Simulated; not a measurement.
## Quasiparticle gap of GaS (GaSe type monolayer)

How far does one-shot GW move the PBE gap of GaS (GaSe type monolayer)?

Method: PBE, then G0W0 on it, plane waves, PAW.

## Step 1: Starting point

The cell holds 4 atoms: 2 Ga and 2 S. Cell: a = 3.592 Å, b = 3.592 Å, c = 32.500 Å, α = 90.0°, β = 90.0°, γ = 120.0°. Vacuum lies along c.

The structure was relaxed with PBE-D3(BJ). The runs that relaxed it are not among those shown. The Coulomb interaction is cut off across the vacuum.

## Step 2: Bands along the symmetry lines

Levels along a band path and on the mesh show where this functional puts the band edges.

This step: DFT, PBE, plane waves, PAW; PAW set soft_1.

input.yaml

```yaml
crystal:
  lattice:
    - [3.5920974982, 0.0, 0.0]
    - [-1.7960487491, 3.1108476863, 0.0]
    - [0.0, 0.0, 32.5]
  atoms:
    - { symbol: Ga, position: [0.3333333333, 0.6666666667, 0.5377027819] }
    - { symbol: Ga, position: [0.3333333333, 0.6666666667, 0.4622972181] }
    - { symbol: S, position: [0.6666666667, 0.3333333333, 0.571334779] }
    - { symbol: S, position: [0.6666666667, 0.3333333333, 0.428665221] }
  periodic: [true, true, false]
kpoints:
  mp_grid: { grid: [6, 6, 1] }
  band_path:
    path:
      - [0, 0, 0]
      - [0.5, 0, 0]
      - [0.3333333333333, 0.3333333333333, 0]
      - [0, 0, 0]
    npoints: 10
hamiltonian:
  xc: pbe
  pseudopotentials: { kind: paw, paw: { folder: soft_1 } }
scf:
  occupations: { method: fermi_dirac, width: 0.02 }
  n_extra_bands: 5
output:
  eigenvalues: true
  write_density: true
  write_potential: true
  elf: true
  volumetric_format: npy
```

The run is started by

```bash
$ dft run input.yaml --threads 3 --pin off --max-ram 92160MiB --backend cuda --events-out ev --progress --plain --runs-dir out --devices 1 --max-vram 13GiB
```

Numbers of over 12 decimals in the logs are rounded to 6 here.

What it wrote:

```text
scf.n_extra_bands = 5 over 19 filled bands (N_el = 38.0): the run solves 24 bands
GPUs: using 1 of 1 available (devices: 1).
Engine: dft, x86_64-unknown-linux-gnu
Pseudopotentials: kind: paw
Pseudopotential: Ga, paw, valence charge 13, recommended cutoff 420 eV (normal), soft_1/Ga.paw
Pseudopotential: S, paw, valence charge 6, recommended cutoff 420 eV (normal), soft_1/S.paw
Functional definition: PBE
  parameter kappa = 0.804
  parameter beta = 0.066725
  exchange = pbe_x(kappa = kappa, mu = beta*pi^2/3)
  correlation = pbe_c(beta = beta)
device memory: the entry about to start is reckoned to put 4.2 GiB on a device that reports 32.0 GiB free (of which the cap on the GPU budget leaves the run 13.0 GiB)
GPU FFT provider: cuFFT
GPU libraries: cuBLAS 13.8.2, cuFFT 12.4.0, cuSOLVER 12.3.4
Crystal: 4 atoms, lattice volume = 363.170 Å³
Basis set: ecut = 420 eV, 6985 PW (Γ)
Bands: 24, of which v1, the nominal top of the filled ones, is band 19 counted from 1 (18 counted from 0)
Symmetry: 12 space group operations
Space group: P-6m2 (ITA 187), of the structure as read, at distance tolerance 7.1e-5 Å
k-points: 7 of 36 (time reversal used)
Non-local potential: Ga, projectors of the file, l = 0: 2, l = 1: 2, l = 2: 3, l = 3: 1
Non-local potential: S, projectors of the file, l = 0: 2, l = 1: 2, l = 2: 1
PAW form: soft (Blöchl's): semilocal exchange-correlation on the pseudo side does not see the compensation charge
PAW one-centre angular grid: Ga, 590 points (default); XC on 64 Gauss nodes
PAW one-centre angular grid: S, 110 points (default); XC on 64 Gauss nodes
Initial density: superposition of atomic densities (neutral atoms: chi_scale 0, normalization atom)
Initial wavefunctions: pseudopotential atomic-orbital guess
GPU buffer pool allocated for 140625 grid points (all kernels)
GPU transforms: local potential and band sums: pruned to the plane-wave sphere, on 25×25×225
Functional: x = pbe(κ = 0.804, μ = 0.219515), c = pbe(β = 0.066725)
SCF iter   1: F=—  HF=-9373.233940 eV  |F-HF|=—  |Δ(HF+E_count)|=         —  Δρ=2.16e-2  dr2=1.95e0  ethr=3.10e-3  ⟨swp⟩=14.6  Hψ=1296  notcnv=0
preconditioner: auto → Resta (q_TF=auto, 1.873 Å⁻¹)  ε∞=1.7  [insulator: Δε(μ)=2.711 eV  Ē_g=14.086 eV  σ=0.020 eV  W_gap=1.00  n_scr=18 (ndim 8)  ℏωp=12.0 eV  f_vac=0.736  D(μ)=0.00/eV (n_scr^D=0)  ε∞_Penn≈1.7  vacuum switching on, ρ_ref=1.4e-2 e/Å³]
SCF iter   2: F=—  HF=-9372.839605 eV  |F-HF|=—  |Δ(HF+E_count)|=   3.94e-1  Δρ=1.13e-2  dr2=4.68e-1  ethr=3.10e-3  ⟨swp⟩=5.0  Hψ=492  notcnv=0  defer=7
SCF iter   3: F=—  HF=-9372.806186 eV  |F-HF|=—  |Δ(HF+E_count)|=   3.34e-2  Δρ=5.22e-3  dr2=1.43e-1  ethr=1.23e-3  ⟨swp⟩=4.6  Hψ=383  notcnv=0  defer=7
SCF iter   4: F=—  HF=-9372.787383 eV  |F-HF|=—  |Δ(HF+E_count)|=   1.88e-2  Δρ=1.66e-3  dr2=5.60e-3  ethr=3.77e-4  ⟨swp⟩=4.9  Hψ=453  notcnv=0  defer=7
SCF iter   5: F=—  HF=-9372.788441 eV  |F-HF|=—  |Δ(HF+E_count)|=   1.06e-3  Δρ=1.80e-4  dr2=9.76e-5  ethr=1.47e-5  ⟨swp⟩=2.9  Hψ=295  notcnv=0  defer=7
SCF iter   6: F=—  HF=-9372.788600 eV  |F-HF|=—  |Δ(HF+E_count)|=   1.59e-4  Δρ=4.24e-5  dr2=8.26e-6  ethr=2.57e-7  ⟨swp⟩=3.6  Hψ=417  notcnv=0  defer=7
SCF iter   7: F=—  HF=-9372.788601 eV  |F-HF|=—  |Δ(HF+E_count)|=   1.64e-6  Δρ=1.65e-5  dr2=1.23e-6  ethr=2.17e-8  ⟨swp⟩=2.3  Hψ=331  notcnv=0  defer=7
SCF iter   8: F=—  HF=-9372.788601 eV  |F-HF|=—  |Δ(HF+E_count)|=   6.01e-7  Δρ=5.83e-6  dr2=1.41e-7  ethr=3.24e-9  ⟨swp⟩=3.0  Hψ=334  notcnv=0  defer=7
SCF iter   9: F=-9372.788601 eV  HF=-9372.788601 eV  |F-HF|=1.13e-9  |Δ(HF+E_count)|=   5.20e-9  Δρ=8.87e-7  dr2=3.79e-9  ethr=2.63e-10  ⟨swp⟩=13.0  Hψ=710  notcnv=0
SCF 1 converged in 9 iterations: F = -9372.788601 eV  dr2 = 3.79e-9
  greatest PAW one-centre occupation: 0.995 electrons in one spin orbital (limit 2), on the Ga atom at site 0 (counted from 0), in its partial waves of l = 2
device memory: the entry about to start is reckoned to put 2.7 GiB on a device that reports 32.2 GiB free (of which the cap on the GPU budget leaves the run 13.0 GiB)
NSCF: frozen V_eff on 31 k-points, pencils in batches of 32, up to order 108
WARN: The output density's exchange-correlation potential varies sharply where the density is thin. Do not read a vacuum level from v_tot or v_xc, or from such a field of the output density. On a cell that repeats whose density bears no net charge and no dipole along the vacuum's axis use v_es (v_loc + v_h of the components); under efield.dipole_correction with no amplitude use v_es + v_field, which holds any externa [...]
SCF converged after 9 iterations
Free energy (F): -9372.788601 eV
Harris-Foulkes:  -9372.788601 eV  (|F-HF|=1.13e-9)
Internal energy: -9372.788601 eV  (E = F + TS)
E sigma→0 (E₀):  -9372.788601 eV
Fermi energy:    -4.990873 eV
--- Per-component energies (eV) ---
  E_band       = -608.844812
  E_kinetic    = 433.624555
  E_local      = -75212.089143  (includes V_loc(G=0)·N_el)
  E_nonlocal   = -116.758437
  E_hartree    = 37698.057437
  E_xc         = -303.634562
  E_vxc        = -276.184087  (∫ρ·V_xc dr)
  E_paw        = -5200.231877  (= ΣΔE_a)
  E_vpaw       = -833.547099  (= ΣTr[D̂ρ^β])
  E_aug_tail   = -0.000421  (compensation charges beyond the density's cutoff)
  E_ewald      = 33328.243846
  E_smearing   = -0.000000  (= −TS)
  E_closure    = -0.000000  (closes the sum)
  Σ components = -9372.788601   (vs F -9372.788601, Δ=0.00e0)
--- Band table (eV; the first three rows and the last of 7) ---
  k-point 0: bands = [... 15 lower, -7.0773, -6.9806, -6.9806, -6.3740, -3.6623, -2.5921, -0.8716, -0.8716, ... 1 higher]
  k-point 1: bands = [... 15 lower, -8.2756, -7.4702, -7.3312, -6.2696, -2.7170, -2.3529, -0.9713 (-0.9713°), -0.4820, ... 1 higher]
  k-point 2: bands = [... 15 lower, -8.3850, -8.1038, -7.9081, -6.6959, -3.4972, -3.0323, -1.0840, -0.9931, ... 1 higher]
  k-point 6: bands = [... 15 lower, -9.9852, -8.4438, -7.8153, -7.6162, -3.5185, -2.3744, -1.2709, -0.4667, ... 1 higher]
  ° read free of the cell's end (the report's vacuum.weakly_bound_levels)
```

Wall time 6.7 s (1 × NVIDIA H100 80GB HBM3 (shared by 6 runs) with 3 threads of AMD EPYC 7R13 (Zen 3), shared host); peak memory 1 GiB; 9.3 s of CPU time.

This step gave:

* filled bands: 19
* gap: 2.538 eV
* valence top at: k = (0.100, 0.100, 0.000)
* conduction bottom at: M
* least direct gap: 2.712 eV
* cell height: 32.5 Å
* thickness between outer atoms: 4.637 Å
* ionisation potential (top face): 6.264 eV
* electron affinity (top face): 3.726 eV

Over mesh and path the gap is 2.538 eV, from k = (0.100, 0.100, 0.000) to k = (0.500, 0.000, 0.000). The least direct gap found is 2.712 eV, at k = Γ. On the 6×6×1 mesh alone the same run gives 2.544 eV, so that mesh misses an edge of PBE: 2.544 − 2.538 = +0.006 eV. The program's warnings for this run: xc potential rough in thin density.

The electronic bands at the labelled points (eV, zero at the top of the highest nominally filled band):

```
  point  band 16  band 17  band 18  band 19  band 20  band 21  band 22  band 23
      Γ    -0.81    -0.72    -0.72    -0.11     2.60     3.67     5.39     5.39
halfway    -2.28    -1.54    -1.37    -0.10     3.22     3.56     5.58     5.58
      M    -2.11    -1.89    -1.82    -1.20     2.54     2.79     4.64     4.86
halfway    -2.93    -2.46    -1.66    -1.19     2.99     3.51     5.10     5.50
      K    -3.72    -2.18    -1.55    -1.35     2.75     3.89     4.99     5.80
halfway    -2.23    -2.17    -1.96    -0.16     3.75     4.00     5.00     6.05
      Γ    -0.81    -0.72    -0.72    -0.11     2.60     3.67     5.39     5.39
```

Electrostatic potential energy in the ca plane at fractional y = 0.333, with atoms of S within 0.2 Å of it. With pseudopotentials it is smooth inside the atoms' cores, unlike the true potential.

Ten even steps from '0' (-43 eV) to '9' (0 eV), each cell a mean:
```
99999999999999999998667889999988766899999999
99999999999999999983002789999987200389999999
99999999999999999961010589999985010169999999
99999999999999999971000689999986000179999999
99999999999999999986225889999988522689999999
99999999999999999999888888999888888999999999
99999999999999999999988778898877889999999999
99999999999999999999988778898877889999999999
99999999999999999999988888999888889999999999
```
Columns run along c (16.0 Å, from fractional 0.20 to 0.69 of the cell; values clipped at the 3rd and 97th percentile), rows up along a (3.6 Å). Atoms in or near the plane, at fractional coordinates: S at (0.57, 0.67), S at (0.43, 0.67).

ELF in the ca plane at fractional y = 0.333, with atoms of S within 0.2 Å of it. It is the smooth field of the valence electrons, not physical close to the nuclei.

Values, 5 rows by 16 columns, each cell a mean:
```
0.00 0.00 0.00 0.00 0.01 0.22 0.74 0.77 0.67 0.17 0.17 0.67 0.77 0.74 0.22 0.01
0.00 0.00 0.00 0.00 0.03 0.38 0.88 0.33 0.63 0.14 0.14 0.63 0.33 0.88 0.38 0.03
0.00 0.00 0.00 0.00 0.01 0.24 0.75 0.76 0.68 0.16 0.16 0.68 0.76 0.75 0.24 0.01
0.00 0.00 0.00 0.00 0.00 0.02 0.18 0.38 0.31 0.34 0.34 0.31 0.38 0.18 0.02 0.00
0.00 0.00 0.00 0.00 0.00 0.02 0.14 0.34 0.29 0.35 0.35 0.29 0.34 0.14 0.02 0.00
```
Columns run along c (16.0 Å, from fractional 0.20 to 0.69 of the cell), rows up along a (3.6 Å). Atoms in or near the plane, at fractional coordinates: S at (0.57, 0.67), S at (0.43, 0.67).

## Step 3: G0W0 on the 6×6×1 mesh

G0W0 replaces the xc potential by a self-energy built once from the orbitals of the start. Levels are corrected in the window of bands that the input names, at points of the mesh.

This step: G0W0 on PBE, plane waves, PAW; PAW set soft_1.

input.yaml, the sections that differ from step 2:

```yaml
kpoints:
  mp_grid: { grid: [6, 6, 1] }
scf:
  occupations: { method: fixed }
  convergence: { dr2_threshold: 1.0e-10 }
gw:
  n_empty_bands: 482
  ecut_chi: 70.0
  qp_bands: [v2, c2]
  qp_kpoints: band_edges
  screening: { model: contour_deformation }
# crystal, hamiltonian: as in step 2
# output: removed
```

What it wrote:

```text
GPUs: using 1 of 1 available (devices: 1).
[...]
GPU FFT provider: cuFFT
GPU libraries: cuBLAS 13.8.2, cuFFT 12.4.0, cuSOLVER 12.3.4
Crystal: 4 atoms, lattice volume = 363.170 Å³
Basis set: ecut = 420 eV, 6985 PW (Γ)
Bands: 23, of which v1, the nominal top of the filled ones, is band 19 counted from 1 (18 counted from 0)
Symmetry: 12 space group operations
[...]
k-points: 7 of 36 (time reversal used)
[...]
GPU buffer pool allocated for 140625 grid points (all kernels)
[...]
SCF iter   1: F=—  HF=-9373.234407 eV  |F-HF|=—  |Δ(HF+E_count)|=         —  Δρ=2.13e-2  dr2=1.88e0  ethr=3.10e-3  ⟨swp⟩=7.1  Hψ=853  notcnv=0  defer=14
[...]
SCF iter  11: F=-9372.788601 eV  HF=-9372.788601 eV  |F-HF|=2.55e-11  |Δ(HF+E_count)|=  8.37e-11  Δρ=2.37e-8  dr2=2.01e-12  ethr=1.00e-12  ⟨swp⟩=14.3  Hψ=1069  notcnv=0
SCF 1 converged in 11 iterations: F = -9372.788601 eV  dr2 = 2.01e-12
[...]
NSCF: frozen V_eff on 7 k-points
the band table was solved once the SCF had ended and its energy, with any forces and stress, was formed, with the checks that follow a solve (1111 applications of the Hamiltonian). They found nothing against the state; the energy, forces and stress were not computed again (output.eigenvalues in the input reference)
[...]
G₀W₀ screening: q 1/7
[... further progress lines ...]
SCF converged after 11 iterations
Free energy (F): -9372.788601 eV
[...]
Internal energy: -9372.788601 eV  (E = F + TS)
E sigma→0 (E₀):  -9372.788601 eV
Fermi energy:    -6.269592 eV
[...]
--- Band table (eV; the first three rows and the last of 7) ---
  k-point 0: bands = [... 15 lower, -7.0773, -6.9806, -6.9806, -6.3740, -3.6622, -2.5921, -0.8715, -0.8715]
  k-point 1: bands = [... 15 lower, -8.2756, -7.4702, -7.3312, -6.2696, -2.7170, -2.3529, -0.9713, -0.4820]
  k-point 2: bands = [... 15 lower, -8.3850, -8.1038, -7.9081, -6.6959, -3.4972, -3.0323, -1.0840, -0.9931]
  k-point 6: bands = [... 15 lower, -9.9852, -8.4438, -7.8153, -7.6162, -3.5185, -2.3744, -1.2709, -0.4667]
--- G₀W₀: contour deformation, 6 samples at zero and on the imaginary axis and 2 off it, 36 q-points, 482 empty bands' worth ---
  eigenvalues of the whole cell's RPA ε∞ on this k-mesh (on a slab, of 1 + 4πα/V) = 1.1882, 2.3940, 2.3940; static W/v taken at q = 0 is 0.586671
  gw.qp_kpoints: band_edges: 7 of 7 stored k-points solved, in 1 pass; an edge of the gap read off the rows below is read off those points alone
    ik  band        ε_KS         Σx   Σc(E_QP)       V_xc       Z   E_QP_lin       E_QP  E_QP is
     0    18     -6.9806   -19.1791     1.9859   -16.5116  0.7538    -7.6702    -7.6621  root
     0    19     -6.3740   -16.3614     1.5625   -14.0154  0.7605    -7.1682    -7.1573  root
     0    20     -3.6622   -10.0095    -3.4082   -14.2950  0.7861    -2.7739    -2.7850  root
     0    21     -2.5921    -8.6766    -3.7778   -13.3112  0.7867    -1.7230    -1.7353  root
     1    18     -7.3312   -18.9467     2.0743   -16.1585  0.7512    -8.0545    -8.0450  root
     1    19     -6.2696   -16.6264     1.5504   -14.3094  0.7612    -7.0462    -7.0362  root
     1    20     -2.7170   -10.4513    -3.6167   -15.0434  0.7738    -1.7249    -1.7416  root
     1    21     -2.3529    -7.6679    -3.7642   -12.1953  0.7831    -1.5790    -1.5897  root
     2    18     -7.9081   -18.6817     2.2527   -15.6685  0.7457    -8.6807    -8.6685  root
     2    19     -6.6959   -16.6866     1.5936   -14.3209  0.7590    -7.4786    -7.4679  root
     2    20     -3.4972    -7.6769    -3.3532   -11.6158  0.7895    -2.9063    -2.9115  root
     2    21     -3.0323    -9.6892    -3.5813   -14.2155  0.7787    -2.0726    -2.0874  root
     3    18     -8.0846   -17.8242     2.5932   -14.4371  0.7250    -8.8977    -8.8785  root
     3    19     -7.4623   -15.9657     1.6909   -13.4417  0.7557    -8.3099    -8.2953  root
     3    20     -3.7257    -8.2926    -3.2154   -12.0512  0.7873    -3.1782    -3.1825  root
     3    21     -3.4738    -9.5485    -3.4348   -13.8944  0.7831    -2.5500    -2.5626  root
     4    18     -8.2212   -18.2946     2.2752   -15.2404  0.7425    -9.0142    -9.0001  root
     4    19     -6.4234   -16.8741     1.5777   -14.5378  0.7601    -7.1919    -7.1821  root
     4    20     -2.5130    -8.1367    -3.5348   -12.3351  0.7785    -1.8414    -1.8495  root
     4    21     -2.2593   -10.8367    -3.8013   -15.7147  0.7639    -1.1583    -1.1826  root
     5    18     -8.0072   -17.9042     2.5879   -14.5094  0.7267    -8.8332    -8.8141  root
     5    19     -7.1730   -16.3821     1.6621   -13.9142  0.7576    -7.9913    -7.9787  root
     5    20     -3.1586    -8.2429    -3.2663   -12.0517  0.7817    -2.6114    -2.6160  root
     5    21     -2.6460   -10.0423    -3.6134   -14.6568  0.7735    -1.6271    -1.6450  root
     6    18     -7.8153   -18.0206     2.5519   -14.6713  0.7289    -8.6300    -8.6128  root
     6    19     -7.6162   -15.8810     1.6061   -13.4335  0.7616    -8.4714    -8.4575  root
     6    20     -3.5185    -7.3651    -3.2092   -11.0540  0.7874    -3.0353    -3.0387  root
     6    21     -2.3744   -10.0433    -3.7269   -14.7973  0.7717    -1.3274    -1.3474  root
```

Wall time 43 s (1 × NVIDIA H100 80GB HBM3 (shared by 6 runs) with 3 threads); peak memory 1.9 GiB.

Numbers from this step:

```
bands summed                                    : 501
plane waves in the screening matrix             : 519
q-points in the mesh                            : 36
G0W0 gap over the corrected points              : 3.854 eV
k of the valence top                            : 0, 0.1667, 0
k of the conduction bottom                      : 0, -0.5, 0
starting gap on the mesh                        : 2.544 eV
Z at the valence top                            : 0.7612
Z at the conduction bottom                      : 0.7873
least direct G0W0 gap over the corrected points : 4.372 eV
```

Over all 7 irreducible mesh points the G0W0 gap is 3.854 eV, from k = (0.000, 0.167, 0.000) to k = (0.000, -0.500, 0.000). The PBE gap of this run on the mesh is 2.544 eV. The two states that bound the G0W0 gap lie that far apart at the start, so the correction of the gap is 3.854 − 2.544 = +1.310 eV.

Labels follow the order of the start: v1 is the top filled band, c1 the lowest empty one; levels that stay degenerate share a row, the window can cut a multiplet, doubted levels are not marked in this list, bands outside the window were not corrected, and the list may be a part of the corrected levels. Levels before and after the correction, in eV, zero at the valence-band top of each column:

```
           conduction bottom  valence top
Kohn-Sham               2.54         0.00
     G0W0               3.85         0.00
```

```
                    level  occupation  energy (eV)
Kohn-Sham  (0 0.167 0) v2           2       -1.062
Kohn-Sham  (0 0.167 0) v1           2        0.000
Kohn-Sham  (0 0.167 0) c1           0        3.553
Kohn-Sham  (0 0.167 0) c2           0        3.917
Kohn-Sham   (0 -0.5 0) v2           2       -1.815
Kohn-Sham   (0 -0.5 0) v1           2       -1.193
Kohn-Sham   (0 -0.5 0) c1           0        2.544
Kohn-Sham   (0 -0.5 0) c2           0        2.796
     G0W0  (0 0.167 0) v2           2       -1.009
     G0W0  (0 0.167 0) v1           2        0.000
     G0W0  (0 0.167 0) c1           0        5.295
     G0W0  (0 0.167 0) c2           0        5.446
     G0W0   (0 -0.5 0) v2           2       -1.842
     G0W0   (0 -0.5 0) v1           2       -1.259
     G0W0   (0 -0.5 0) c1           0        3.854
     G0W0   (0 -0.5 0) c2           0        4.474
```

The parts of the quasiparticle energy for the two states that bound the G0W0 gap, in eV on the run's own scale (QP = start + Σx + Σc − Vxc, with Σc at the quasiparticle energy):

```
             edge                       k  band   start       Σx      Σc      Vxc      Z      QP
      valence top   (0.000, 0.167, 0.000)    19  −6.270  −16.626   1.550  −14.309  0.761  −7.036
conduction bottom  (0.000, -0.500, 0.000)    20  −3.726   −8.293  −3.215  −12.051  0.787  −3.183
```

[end of part 1 of 2]

[Paths, hosts, dates, memory and timing lines, banners, echoed tables and standing remarks are left out of the program output.]

[Logs are printed without paths, hosts, clocks, repeated set-up lines and the standing remarks that a program may print on its own settings, such as how far it seeks lower states.]

[Runs of the session that timed out or met a known fault of the program may be left out.]

[Cells called generated may have been cut or substituted from an entry of the Crystallography Open Database or the Materials Project.]

[Hosts, paths, dates, database ids (printed as entryN), source tags and the programs' standing remarks are cut or masked in the printed files.]
